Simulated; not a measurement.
# Calculated records

Some values are withheld and marked by numbers in brackets.

```json
{"subject": "Lattice dynamics of NaF (model cell, started as layered BN type)", "lattice_ang": [[3.8922, 0.0, 0.0], [-1.9461, 3.3707, 0.0], [0.0, 0.0, 4.5847]], "atoms": [["Na", 0.3333, 0.6667, 0.25], ["Na", 0.6667, 0.3333, 0.75], ["F", 0.6667, 0.3333, 0.25], ["F", 0.3333, 0.6667, 0.75]], "method": "DFT PBEsol, scalar-relativistic, plane waves, PAW", "program": "unnamed code", "settings_of_one_run": "cutoff 420 eV, 6×6×4 k-mesh, 3×3×2 q-mesh, fixed occupations", "cost": "5 runs, 4.8 min in all on 4 threads of Arm Neoverse N1, shared host (the runs of this entry)", "notes": "The structure was built from a prototype and need not be the compound’s stable phase. The program’s warnings: phonon interpolation lacks quadrupole term. The program warns that the interpolation holds no quadrupole term, so branches close to Γ can be off in this crystal. The starting cell was built on a prototype and not taken from a measurement, so the phase need not exist. These are harmonic frequencies at zero temperature: anharmonic shifts, linewidths and thermal expansion are left out.", "results": {"space_group_after_relaxation_within_0p01_a": "P6_3/mmc", "volume_per_atom": "15.0 Å³", "gap_on_the_k_mesh": "5.57 eV", "highest_optical_mode_at_the_zone_centre_no_lo_to_term": "[1]", "top_of_the_zone_centre_spectrum_with_the_field": "395 cm⁻¹", "lowest_optical_zone_centre_mode": "143 cm⁻¹", "mean_high_frequency_dielectric_constant": "1.75", "mean_static_dielectric_constant": "3.93", "largest_born_charge_third_of_the_trace": "0.979 e", "lowest_mode_on_the_q_mesh_acoustic_modes_at_gamma_apart": "39.5 cm⁻¹", "highest_frequency_on_the_path_or_at_a_solved_wavevector": "395 cm⁻¹", "zero_point_energy_per_atom": "40.6 meV", "heat_capacity_at_300_k": "22.6 J/(mol atoms K)", "vibrational_entropy_at_300_k": "27.0 J/(mol atoms K)", "debye_temperature_second_moment": "428 K", "imaginary_modes_on_the_3x3x2_q_mesh": "none"}}
```

Fill in the bracketed values.

[1] highest optical mode at the zone centre (no LO-TO term) (NaF (model cell, started as layered BN type)): 289 cm⁻¹. Without the field, the optical modes at Γ span 143 to 289 cm⁻¹.

[Logs are printed without paths, hosts, clocks, repeated set-up lines and the standing remarks that a program may print on its own settings, such as how far it seeks lower states.]

[Hosts, paths, dates, database ids (printed as entryN), source tags and the programs' standing remarks are cut or masked in the printed files.]
